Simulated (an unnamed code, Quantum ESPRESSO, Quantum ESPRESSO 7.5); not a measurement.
# Na chain with one bond drawn out by 1.0 Å: ballistic transmission

How well does the junction conduct in the ballistic limit? It is: Na chain with one bond drawn out by 1.0 Å.

Main program and level: Quantum ESPRESSO 7.5; plane-wave DFT, PBEsol, GBRV ultrasoft pseudopotentials (cross-check by the unnamed code with PAW datasets).

### Step 1. Set-up

The cell holds 12 atoms: 12 Na. Cell: a = 7.500 Å, b = 7.500 Å, c = 40.600 Å, α = 90.0°, β = 90.0°, γ = 90.0°. Regions: left lead, 6 atoms (6 Na); right lead, 6 atoms (6 Na). Vacuum lies along a and b. The structure is stacked along c, and the current runs across the ab planes.

### Step 2. SCF with pw.x

One periodic cell holds a stretch of lead, the junction and more lead; the atoms stay as built.

File scf.in:

```
&control
  prefix = 'scf'
  outdir = './out'
  pseudo_dir = './pseudo'
  calculation = 'scf'
  tprnfor = .true.
/
&system
  ibrav = 0
  nat = 12
  ntyp = 1
  ecutwfc = 34
  ecutrho = 170
  occupations = 'smearing'
  smearing = 'mv'
  degauss = 0.01
/
&electrons
  conv_thr = 1e-07
  mixing_beta = 0.25
  electron_maxstep = 120
  mixing_mode = 'local-TF'
/
ATOMIC_SPECIES
  Na  22.9898  na_pbesol_v1.5.uspp.F.UPF
CELL_PARAMETERS angstrom
  7.50000000000000 0.00000000000000 0.00000000000000
  0.00000000000000 7.50000000000000 0.00000000000000
  0.00000000000000 0.00000000000000 40.59999999999999
ATOMIC_POSITIONS crystal
  Na  0.500000000000 0.500000000000 0.000000000000
  Na  0.500000000000 0.500000000000 0.081280788177
  Na  0.500000000000 0.500000000000 0.162561576355
  Na  0.500000000000 0.500000000000 0.243842364532
  Na  0.500000000000 0.500000000000 0.325123152709
  Na  0.500000000000 0.500000000000 0.406403940887
  Na  0.500000000000 0.500000000000 0.512315270936
  Na  0.500000000000 0.500000000000 0.593596059113
  Na  0.500000000000 0.500000000000 0.674876847291
  Na  0.500000000000 0.500000000000 0.756157635468
  Na  0.500000000000 0.500000000000 0.837438423645
  Na  0.500000000000 0.500000000000 0.918719211823
K_POINTS automatic
  1 1 3 0 0 0
```

On the command line:

```
$ OMP_NUM_THREADS=1 mpirun -n 4 pw.x -nk 1 -in scf.in > scf.out
```

The program printed:

```text
Program PWSCF v.7.5 starts
[citation notice left out]

     Parallel version (MPI & OpenMP), running on       4 processor cores
     Number of MPI processes:                 4
     Threads/MPI process:                     1

     MPI processes distributed on     1 nodes
[...]
Current dimensions of program PWSCF are:
     Max number of different atomic species (ntypx) = 10
     Max number of k-points (npk) =  40000
     Max angular momentum in pseudopotentials (lmaxx) =  4
     Message from routine setup:
     using ibrav=0 with symmetry is DISCOURAGED, use correct ibrav instead

     R & G space division:  proc/nbgrp/npool/nimage =       4
     Subspace diagonalization in iterative solution of the eigenvalue problem:
     a serial algorithm will be used

     Parallelization info
     --------------------
     sticks:   dense  smooth     PW     G-vecs:    dense   smooth      PW
     Min         677     544    138               144267   103164   13078
     Max         678     545    139               144298   103183   13091
     Sum        2709    2177    553               577107   412685   52343

     Using Slab Decomposition

     bravais-lattice index     =            0
     lattice parameter (alat)  =      14.1729  a.u.
     unit-cell volume          =   15411.5089 (a.u.)^3
     number of atoms/cell      =           12
     number of atomic types    =            1
     number of electrons       =       108.00
     number of Kohn-Sham states=           65
     kinetic-energy cutoff     =      34.0000  Ry
     charge density cutoff     =     170.0000  Ry
     scf convergence threshold =      1.0E-07
     mixing beta               =       0.2500
     number of iterations used =            8  local-TF  mixing
     Exchange-correlation= SLA  PW   PSX  PSC
                           (   1   4  10   8   0   0   0)

     celldm(1)=  14.172946  celldm(2)=   0.000000  celldm(3)=   0.000000
     celldm(4)=   0.000000  celldm(5)=   0.000000  celldm(6)=   0.000000

     crystal axes: (cart. coord. in units of alat)
               a(1) = (   1.000000   0.000000   0.000000 )
               a(2) = (   0.000000   1.000000   0.000000 )
               a(3) = (   0.000000   0.000000   5.413333 )

     reciprocal axes: (cart. coord. in units 2 pi/alat)
               b(1) = (  1.000000  0.000000  0.000000 )
               b(2) = (  0.000000  1.000000  0.000000 )
               b(3) = (  0.000000  0.000000  0.184729 )

     PseudoPot. # 1 for Na read from file:
     ./pseudo/na_pbesol_v1.5.uspp.F.UPF
     Pseudo is Ultrasoft, Zval =  9.0
     Generated by new atomic code, or converted to UPF format
     Using radial grid of  819 points,  5 beta functions with:
                l(1) =   0
                l(2) =   0
                l(3) =   1
                l(4) =   1
                l(5) =   2
     Q(r) pseudized with  8 coefficients,  rinner =    1.250   1.250   1.250
                                                       1.250   1.250

     atomic species   valence    mass     pseudopotential
     Na                9.00    22.98980     Na( 1.00)

      8 Sym. Ops. (no inversion) found

   Cartesian axes

     site n.     atom                  positions (alat units)
         1        Na     tau(   1) = (   0.5000000   0.5000000   0.0000000  )
         2        Na     tau(   2) = (   0.5000000   0.5000000   0.4400000  )
         3        Na     tau(   3) = (   0.5000000   0.5000000   0.8800000  )
         4        Na     tau(   4) = (   0.5000000   0.5000000   1.3200000  )
         5        Na     tau(   5) = (   0.5000000   0.5000000   1.7600000  )
         6        Na     tau(   6) = (   0.5000000   0.5000000   2.2000000  )
         7        Na     tau(   7) = (   0.5000000   0.5000000   2.7733333  )
         8        Na     tau(   8) = (   0.5000000   0.5000000   3.2133333  )
         9        Na     tau(   9) = (   0.5000000   0.5000000   3.6533333  )
        10        Na     tau(  10) = (   0.5000000   0.5000000   4.0933333  )
        11        Na     tau(  11) = (   0.5000000   0.5000000   4.5333333  )
        12        Na     tau(  12) = (   0.5000000   0.5000000   4.9733333  )

     number of k points=     2  Marzari-Vanderbilt smearing, width (Ry)=  0.0100
                       cart. coord. in units 2pi/alat
        k(    1) = (   0.0000000   0.0000000   0.0000000), wk =   0.6666667
        k(    2) = (   0.0000000   0.0000000   0.0615764), wk =   1.3333333

     Dense  grid:   577107 G-vectors     FFT dimensions: (  60,  60, 320)

     Smooth grid:   412685 G-vectors     FFT dimensions: (  54,  54, 288)

     Estimated max dynamical RAM per process >     458.60 MB

     Estimated total dynamical RAM >       1.79 GB

     Initial potential from superposition of free atoms

     starting charge     107.9228, renormalised to     108.0000

     negative rho (up, down):  1.423E-05 0.000E+00
     Starting wfcs are   60 randomized atomic wfcs +    5 random wfcs

     total cpu time spent up to now is        2.0 secs

     per-process dynamical memory:   146.5 Mb

     Self-consistent Calculation

     iteration #  1     ecut=    34.00 Ry     beta= 0.25
     Davidson diagonalization with overlap
     ethr =  1.00E-02,  avg # of iterations =  7.5

     Threshold (ethr) on eigenvalues was too large:
     Diagonalizing with lowered threshold

     Davidson diagonalization with overlap
     c_bands:  3 eigenvalues not converged
     c_bands:  2 eigenvalues not converged
     ethr =  2.66E-05,  avg # of iterations = 20.0

     total cpu time spent up to now is       15.1 secs

     total energy              =   -1141.48383583 Ry
     estimated scf accuracy    <       0.03345137 Ry

     iteration #  2     ecut=    34.00 Ry     beta= 0.25
[...]
total energy              =   -1141.48306076 Ry
     estimated scf accuracy    <       0.02291528 Ry

     iteration #  3     ecut=    34.00 Ry     beta= 0.25
[...]
total energy              =   -1141.48577401 Ry
     estimated scf accuracy    <       0.00071626 Ry

     iteration #  4     ecut=    34.00 Ry     beta= 0.25
[...]
total energy              =   -1141.48600630 Ry
     estimated scf accuracy    <       0.00078655 Ry

     iteration #  5     ecut=    34.00 Ry     beta= 0.25
[...]
total energy              =   -1141.48632736 Ry
     estimated scf accuracy    <       0.00085872 Ry

     iteration #  6     ecut=    34.00 Ry     beta= 0.25
[...]
total energy              =   -1141.48651269 Ry
     estimated scf accuracy    <       0.00057698 Ry

     iteration #  7     ecut=    34.00 Ry     beta= 0.25
[...]
total energy              =   -1141.48658590 Ry
     estimated scf accuracy    <       0.00029532 Ry

     iteration #  8     ecut=    34.00 Ry     beta= 0.25
[...]
total energy              =   -1141.48658800 Ry
     estimated scf accuracy    <       0.00026149 Ry

     iteration #  9     ecut=    34.00 Ry     beta= 0.25
[...]
total energy              =   -1141.48660912 Ry
     estimated scf accuracy    <       0.00021841 Ry

     iteration # 10     ecut=    34.00 Ry     beta= 0.25
[...]
total energy              =   -1141.48661855 Ry
     estimated scf accuracy    <       0.00020650 Ry

     iteration # 11     ecut=    34.00 Ry     beta= 0.25
[...]
total energy              =   -1141.48662269 Ry
     estimated scf accuracy    <       0.00019300 Ry

     iteration # 12     ecut=    34.00 Ry     beta= 0.25
[...]
total energy              =   -1141.48652235 Ry
     estimated scf accuracy    <       0.00019099 Ry

     iteration # 13     ecut=    34.00 Ry     beta= 0.25
[...]
total energy              =   -1141.48658774 Ry
     estimated scf accuracy    <       0.00004216 Ry

     iteration # 14     ecut=    34.00 Ry     beta= 0.25
[...]
total energy              =   -1141.48659626 Ry
     estimated scf accuracy    <       0.00002034 Ry

[...]
iteration # 19     ecut=    34.00 Ry     beta= 0.25
[...]
total energy              =   -1141.48662200 Ry
     estimated scf accuracy    <       0.00001513 Ry

     iteration # 20     ecut=    34.00 Ry     beta= 0.25
[...]
total energy              =   -1141.48662470 Ry
     estimated scf accuracy    <       0.00000795 Ry

     iteration # 21     ecut=    34.00 Ry     beta= 0.25
[...]
total energy              =   -1141.48662625 Ry
     estimated scf accuracy    <       0.00000399 Ry

     iteration # 22     ecut=    34.00 Ry     beta= 0.25
[...]
total energy              =   -1141.48662644 Ry
     estimated scf accuracy    <       0.00000293 Ry

     iteration # 23     ecut=    34.00 Ry     beta= 0.25
[...]
total energy              =   -1141.48662681 Ry
     estimated scf accuracy    <       0.00000167 Ry

     iteration # 24     ecut=    34.00 Ry     beta= 0.25
[...]
total energy              =   -1141.48662675 Ry
     estimated scf accuracy    <       0.00000117 Ry

     iteration # 25     ecut=    34.00 Ry     beta= 0.25
[...]
total energy              =   -1141.48662721 Ry
     estimated scf accuracy    <       0.00000014 Ry

     iteration # 26     ecut=    34.00 Ry     beta= 0.25
[...]
End of self-consistent calculation

          k = 0.0000 0.0000 0.0000 ( 51615 PWs)   bands (ev):

   -55.6950 -55.6950 -55.5544 -55.5544 -55.5456 -55.5454 -55.5433 -55.5418
   -55.5388 -55.5388 -55.5065 -55.5064 -27.7728 -27.7728 -27.7727 -27.7727
   -27.7722 -27.7704 -27.6588 -27.6558 -27.6499 -27.6414 -27.6320 -27.6320
   -27.6319 -27.6319 -27.6284 -27.6242 -27.6242 -27.6236 -27.6236 -27.6210
   -27.6210 -27.6184 -27.6184 -27.6161 -27.6161 -27.6161 -27.6161 -27.6151
   -27.6061 -27.6003 -27.5851 -27.5851 -27.5844 -27.5844 -27.5843 -27.5843
    -3.1093  -3.0310  -2.9711  -2.7486  -2.6783  -2.2797  -2.2231  -1.6469
    -1.5835  -0.8350  -0.8201  -0.1406  -0.0555  -0.0555   0.0187   0.0191
     0.0660

          k = 0.0000 0.0000 0.0616 ( 51542 PWs)   bands (ev):

   -55.6950 -55.6950 -55.5544 -55.5543 -55.5456 -55.5454 -55.5433 -55.5418
   -55.5388 -55.5388 -55.5065 -55.5064 -27.7728 -27.7728 -27.7727 -27.7727
   -27.7721 -27.7704 -27.6588 -27.6557 -27.6499 -27.6414 -27.6320 -27.6320
   -27.6319 -27.6319 -27.6284 -27.6242 -27.6242 -27.6236 -27.6236 -27.6210
   -27.6210 -27.6184 -27.6184 -27.6161 -27.6161 -27.6161 -27.6161 -27.6151
   -27.6061 -27.6001 -27.5850 -27.5850 -27.5844 -27.5844 -27.5843 -27.5843
    -3.1044  -3.0523  -2.9311  -2.8218  -2.5826  -2.4196  -2.0626  -1.8423
    -1.3681  -1.1024  -0.5460  -0.2790  -0.0501  -0.0500  -0.0051  -0.0050
     0.1086

     the Fermi energy is    -2.2523 ev

!    total energy              =   -1141.48662720 Ry
     estimated scf accuracy    <       0.00000008 Ry
     smearing contrib. (-TS)   =       0.00038478 Ry
     internal energy E=F+TS    =   -1141.48701197 Ry

     The total energy is F=E-TS. E is the sum of the following terms:
     one-electron contribution =   -1544.72199067 Ry
     hartree contribution      =     758.62236348 Ry
     xc contribution           =    -167.75551617 Ry
     ewald contribution        =    -187.63186860 Ry

     convergence has been achieved in  26 iterations

     Forces acting on atoms (cartesian axes, Ry/au):

     atom    1 type  1   force =     0.00000000    0.00000000    0.00063521
     atom    2 type  1   force =     0.00000000    0.00000000   -0.00067672
     atom    3 type  1   force =     0.00000000    0.00000000    0.00084694
     atom    4 type  1   force =     0.00000000    0.00000000   -0.00127969
     atom    5 type  1   force =     0.00000000    0.00000000    0.00220387
     atom    6 type  1   force =     0.00000000    0.00000000    0.00613946
     atom    7 type  1   force =     0.00000000    0.00000000   -0.00614193
     atom    8 type  1   force =     0.00000000    0.00000000   -0.00220011
     atom    9 type  1   force =     0.00000000    0.00000000    0.00127580
     atom   10 type  1   force =     0.00000000    0.00000000   -0.00084653
     atom   11 type  1   force =     0.00000000    0.00000000    0.00067695
     atom   12 type  1   force =     0.00000000    0.00000000   -0.00063326

     Total force =     0.009567     Total SCF correction =     0.000704

[...]
=------------------------------------------------------------------------------=
   JOB DONE.
=------------------------------------------------------------------------------=
```

Elapsed: 2.3 min, on 4 MPI ranks of Arm Neoverse V1, shared host; peak memory 1.8 GiB.

Read from the output:

```
free energy  : -15530.7168 eV
Fermi energy : -2.252 eV
```

The program's own clock; routines nest. Time by routine:

```
     routine  wall time (s)  calls
       PWSCF          138.8      1
   electrons          135.7      1
     c_bands          89.51     27
     cegterg          87.83     54
       h_psi          61.61    244
        fftw          55.88  19146
    vloc_psi          48.38    244
    sum_band          23.55     27
     mix_rho          11.63     27
      calbec           9.73    306
        newd           8.09     27
        ffts           7.53   1745
h_psi:calbec           6.52    244
  add_vuspsi           6.31    244
```

The run needed 26 iterations to bring the estimated error under 1e-07 Ry; the largest force on any atom, held or free, is 0.16 eV/Å.

[end of part 1 of 4]

[Logs are printed without paths, hosts, clocks, repeated set-up lines and the standing remarks that a program may print on its own settings, such as how far it seeks lower states.]

[Hosts, paths, dates, database ids (printed as entryN), source tags and the programs' standing remarks are cut or masked in the printed files.]

[Maps of the electrostatic potential energy from the unnamed code leave out the sawtooth potential of an applied field or a dipole correction, so their vacuum need not be flat; planar profiles and work functions include it.]
